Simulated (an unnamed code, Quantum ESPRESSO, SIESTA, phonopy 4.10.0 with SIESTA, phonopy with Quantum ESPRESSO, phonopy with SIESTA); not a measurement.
# Li3SI (Pm-3m): converging finite-displacement phonons, part 3 of 3

Aim: how the phonons of Li3SI (Pm-3m) from displaced cells move with one setting.

Quantum ESPRESSO 7.5; DFT PBEsol, plane waves, GBRV ultrasoft pseudopotentials (first level; the others are named where they enter).

So far, highest optical zone-centre mode (no LO-TO term) (cm⁻¹): step 5 (force constants by phonopy, Quantum ESPRESSO PBEsol (own cell)) 499; step 7 (from forces to phonons, energy shift 0.001 Ry) 519; step 10 (from forces to phonons, energy shift 0.005 Ry) 520; step 13 (force constants by phonopy, energy shift 0.01 Ry) 512; step 16 (force constants by phonopy, energy shift 0.02 Ry) 515.

The structure was built from a prototype and need not be the compound's stable phase.

### 18. Displaced cells, energy shift 0.05 Ry

Level of this step: DFT PBEsol, numerical atomic orbitals (TZP), PseudoDojo norm-conserving pseudopotentials converted to PSML (SIESTA).

forces.py reads:

```python
import os
import numpy as np
from ase.io import read, write
from ase.units import Rydberg
from ase.calculators.siesta import Siesta
from ase.calculators.siesta.parameters import Species
from glob import glob

def calculator(label):
    return Siesta(label='siesta', directory=label, command='mpirun -n 4 siesta < PREFIX.fdf > PREFIX.out', xc='PBEsol', basis_set='TZP',
                  energy_shift=0.05 * Rydberg, mesh_cutoff=800 * Rydberg, spin='non-polarized', pseudo_path=os.path.abspath('pseudo'), symlink_pseudos=True,
                  species=[Species(symbol=e, basis_set='TZP', pseudopotential=e + '.psml') for e in ['I', 'S', 'Li']],
                  fdf_arguments={'kgrid.MonkhorstPack': ['4 0 0 0.0', '0 4 0 0.0', '0 0 4 0.0'], 'SCF.DM.Tolerance': 1e-6, 'MaxSCFIterations': 200, 'SCF.MustConverge': True,
                                 'ElectronicTemperature': '0.01 eV', 'SCF.Mixer.Weight': 0.2, 'SCF.Mixer.History': 8, 'Diag.ParallelOverK': True, 'PAO.Polarization.NonPerturbative': True,
                                 'Grid.CellSampling': ['0.5 0.5 0.0', '0.5 0.0 0.5', '0.0 0.5 0.5']})

forces = []
for name in sorted(glob('POSCAR-*')):
    atoms = read(name, format='vasp')
    atoms.calc = calculator(name.replace('POSCAR', 'disp'))
    forces.append(atoms.get_forces())
    print(name, 'energy', round(atoms.get_potential_energy(), 6), 'eV  largest force', round(float(abs(forces[-1]).max()), 5), 'eV/A', flush=True)
np.save('forces.npy', np.array(forces))
```

POSCAR reads:

```
I  S  Li
 1.0000000000000000
     4.6794409999999997    0.0000000000000000    0.0000000000000000
     0.0000000000000000    4.6794409999999997    0.0000000000000000
     0.0000000000000000    0.0000000000000000    4.6794409999999997
 I   S   Li 
   1   1   3
Direct
  0.0000000000000000  0.0000000000000000  0.0000000000000000
  0.4999999999999999  0.4999999999999999  0.4999999999999999
  0.4999999999999999  0.4999999999999999  0.0000000000000000
  0.4999999999999999  0.0000000000000000  0.4999999999999999
  0.0000000000000000  0.4999999999999999  0.4999999999999999
```

displace.py reads:

```python
import phonopy
from phonopy.interface.calculator import read_crystal_structure, write_supercells_with_displacements

cell, info = read_crystal_structure('POSCAR', interface_mode='vasp')
ph = phonopy.Phonopy(cell, supercell_matrix=[1, 1, 1], primitive_matrix='P')
ph.generate_displacements(distance=0.02)
write_supercells_with_displacements('vasp', ph.supercell, ph.supercells_with_displacements)
ph.save('phonopy_disp.yaml')
print(len(ph.supercells_with_displacements), 'displaced supercells of', len(ph.supercell), 'atoms')
```

The run is started by

```bash
> python displace.py
> python forces.py
```

The program printed:

```text
POSCAR-001 energy -1237.208088 eV  largest force 0.03455 eV/A
POSCAR-002 energy -1237.207164 eV  largest force 0.12537 eV/A
POSCAR-003 energy -1237.207906 eV  largest force 0.07387 eV/A
```

The largest force components lie between 0.035 and 0.13 eV/Å.

### 19. From forces to phonons, energy shift 0.05 Ry

phonons.py reads:

```python
import numpy as np
import phonopy

ph = phonopy.load('phonopy_disp.yaml', produce_fc=False, is_nac=False)
f = np.load('forces.npy')
ph.forces = f - f.mean(axis=1, keepdims=True)
ph.produce_force_constants()
ph.symmetrize_force_constants()
ph.run_qpoints([[0, 0, 0]])
print('THz', np.round(ph.qpoints.frequencies[0], 3))
ph.set_irreps([0, 0, 0], degeneracy_tolerance=0.05)
ph.show_irreps()
```

The run is started by

```bash
> python phonons.py
```

The program printed:

```text
THz [-4.528 -4.528 -4.528 -0.    -0.     0.     1.862  1.862  1.862  4.787
  4.787  4.787 14.709 14.709 14.709]

-------------------------------
  Irreducible representations
-------------------------------
q-point: [0. 0. 0.]
Point group: m-3m
Point group at q-point: m-3m

Original rotation matrices:

     1         2         3         4         5         6
 --------  --------  --------  --------  --------  --------
  1  0  0  -1  0  0   0 -1  0   0  1  0  -1  0  0   1  0  0
  0  1  0   0 -1  0   1  0  0  -1  0  0   0 -1  0   0  1  0
  0  0  1   0  0 -1   0  0  1   0  0 -1   0  0  1   0  0 -1

     7         8         9        10        11        12
 --------  --------  --------  --------  --------  --------
[...]
13        14        15        16        17        18
 --------  --------  --------  --------  --------  --------
[...]
37        38        39        40        41        42
[...]
43        44        45        46        47        48
[...]
Transformation matrix:

 1.000  0.000  0.000
 0.000  1.000  0.000
[...]
C2        sgd       C3        S6        C4        S4
[...]
C3        S6        C2        sgd       C3        S6
[...]
C4        S4        C3        S6        C4        S4
[...]
C3        S6        C2        sgd       C3        S6
 --------  --------  --------  --------  --------  --------
[...]
C2        sgd       C3        S6        C4        S4
 --------  --------  --------  --------  --------  --------
[...]
0  0 -1   0  0  1   0  0 -1   0  0  1   0  0 -1   0  0  1
  0 -1  0   0  1  0  -1  0  0   1  0  0   0  1  0   0 -1  0

Character table:

  1 (  -4.528): T2u
    ( 3,   0.0) ( 3, 180.0) ( 1, 180.0) ( 1,   0.0) ( 1, 180.0) ( 1,   0.0)
    ( 1, 180.0) ( 1,   0.0) ( 1, 180.0) ( 1,   0.0) ( 1,   0.0) ( 1, 180.0)
    ( 1, 180.0) ( 1,   0.0) ( 1,   0.0) ( 1, 180.0) ( 0,   0.0) ( 0,   0.0)
[...]
4 (  -0.000): T1u
[...]
7 (   1.862): T1u
[...]
10 (   4.787): T1u
[...]
13 (  14.709): T1u
[...]
( 0,   0.0) ( 0,   0.0) ( 1, 180.0) ( 1,   0.0) ( 0,   0.0) ( 0,   0.0)
    ( 1, 180.0) ( 1,   0.0) ( 0,   0.0) ( 0,   0.0) ( 1,   0.0) ( 1, 180.0)
```

The highest optical mode goes from 499 cm⁻¹ in the first run to 491 cm⁻¹ in the same cell.

### 20. The two compared: Quantum ESPRESSO PBEsol GBRV ultrasoft 45 (own cell) and SIESTA PBEsol TZP, shift 0.05 Ry

Numbers from this step:

```
root-mean-square difference : 93.47 cm⁻¹
largest difference          : 166.3 cm⁻¹
```

Optical modes, paired by symmetry label. Frequencies side by side, by row:

```csv
q (reciprocal lattice),mode,Quantum ESPRESSO PBEsol GBRV ultrasoft 45 (own cell) (cm⁻¹),"SIESTA PBEsol TZP, shift 0.05 Ry (cm⁻¹)"
0 0 0,1,-20.16,62.12
0 0 0,2,-20.16,62.12
0 0 0,3,-20.16,62.12
0 0 0,7,15.26,-151
0 0 0,8,15.26,-151
0 0 0,9,15.26,-151
0 0 0,10,138.4,159.7
0 0 0,11,138.4,159.7
0 0 0,12,138.4,159.7
0 0 0,13,499.1,490.6
0 0 0,14,499.1,490.6
0 0 0,15,499.1,490.6
```

The largest difference on the solved modes is 166.3 cm⁻¹, 33 % of the first level's highest frequency, on a mode that goes from 15 to 151i cm⁻¹.

### 21. The ladder

Results are set side by side.

Optical modes at the zone centre, no LO-TO term. Levels:

```csv
level,volume (Å³/atom),highest (cm⁻¹),median (cm⁻¹),lowest optical (cm⁻¹),imaginary modes
Quantum ESPRESSO PBEsol GBRV ultrasoft 45 (own cell),20.49,499.1,76.9,-20.2,3
"SIESTA PBEsol TZP, shift 0.001 Ry",20.49,518.8,119.8,68.9,0
"SIESTA PBEsol TZP, shift 0.005 Ry",20.49,520.1,102.6,49,0
"SIESTA PBEsol TZP, shift 0.01 Ry",20.49,511.9,91.3,-53.6,3
"SIESTA PBEsol TZP, shift 0.02 Ry",20.49,514.6,110.3,-44.4,3
"SIESTA PBEsol TZP, shift 0.05 Ry",20.49,490.6,110.9,-151,3
```

The highest mode spans 490.6 to 520.1 cm⁻¹ over the rows.

### 22. Summary of results

```yaml
space_group_after_relaxation: Pm-3m
highest_and_lowest_optical_mode_quantum_espresso_pbesol_gbrv_ultrasoft_45_own_cell: 499 and -20 cm⁻¹
highest_and_lowest_optical_mode_siesta_pbesol_tzp_shift_0p001_ry: 519 and 69 cm⁻¹
highest_and_lowest_optical_mode_siesta_pbesol_tzp_shift_0p005_ry: 520 and 49 cm⁻¹
highest_and_lowest_optical_mode_siesta_pbesol_tzp_shift_0p01_ry: 512 and -54 cm⁻¹
highest_and_lowest_optical_mode_siesta_pbesol_tzp_shift_0p02_ry: 515 and -44 cm⁻¹
highest_and_lowest_optical_mode_siesta_pbesol_tzp_shift_0p05_ry: 491 and -151 cm⁻¹
highest_optical_zone_centre_mode_no_lo_to_term_first_level: 499.1 cm⁻¹
```

In words: No other member holds the modes within 5 cm⁻¹ of shift 0.001 Ry; the nearest moves one by 25.3 cm⁻¹, so the series doesn't show convergence. Against the plane-wave reference shift 0.001 Ry misses by 12 % of its highest frequency (root mean square), an offset that the series doesn't resolve (program, basis, potentials); shift 0.005 Ry comes nearer, at 8.8 %. With Quantum ESPRESSO PBEsol the optical modes of Li3SI at the zone centre run from 20i to 499 cm⁻¹, so the structure is a saddle point at this level. Without the LO-TO term the highest polar mode is the transverse one. Only Quantum ESPRESSO PBEsol GBRV ultrasoft 45 (own cell), SIESTA PBEsol TZP, shift 0.01 Ry, SIESTA PBEsol TZP, shift 0.02 Ry and SIESTA PBEsol TZP, shift 0.05 Ry have imaginary modes at the zone centre. All members share one cell. These are harmonic frequencies at zero temperature: anharmonic shifts and linewidths and thermal expansion are left out. Spin-orbit coupling is left out, which can matter for the heavy elements here. The unnamed code's run uses PAW files made for PBE under another functional. The structure is a hypothetical one, built on a prototype.

[Host names and launcher messages were left out of these logs when they were recorded.]

[Logs are printed without paths, hosts, clocks, repeated set-up lines and the standing remarks that a program may print on its own settings, such as how far it seeks lower states.]

[Hosts, paths, dates, database ids (printed as entryN), source tags and the programs' standing remarks are cut or masked in the printed files.]
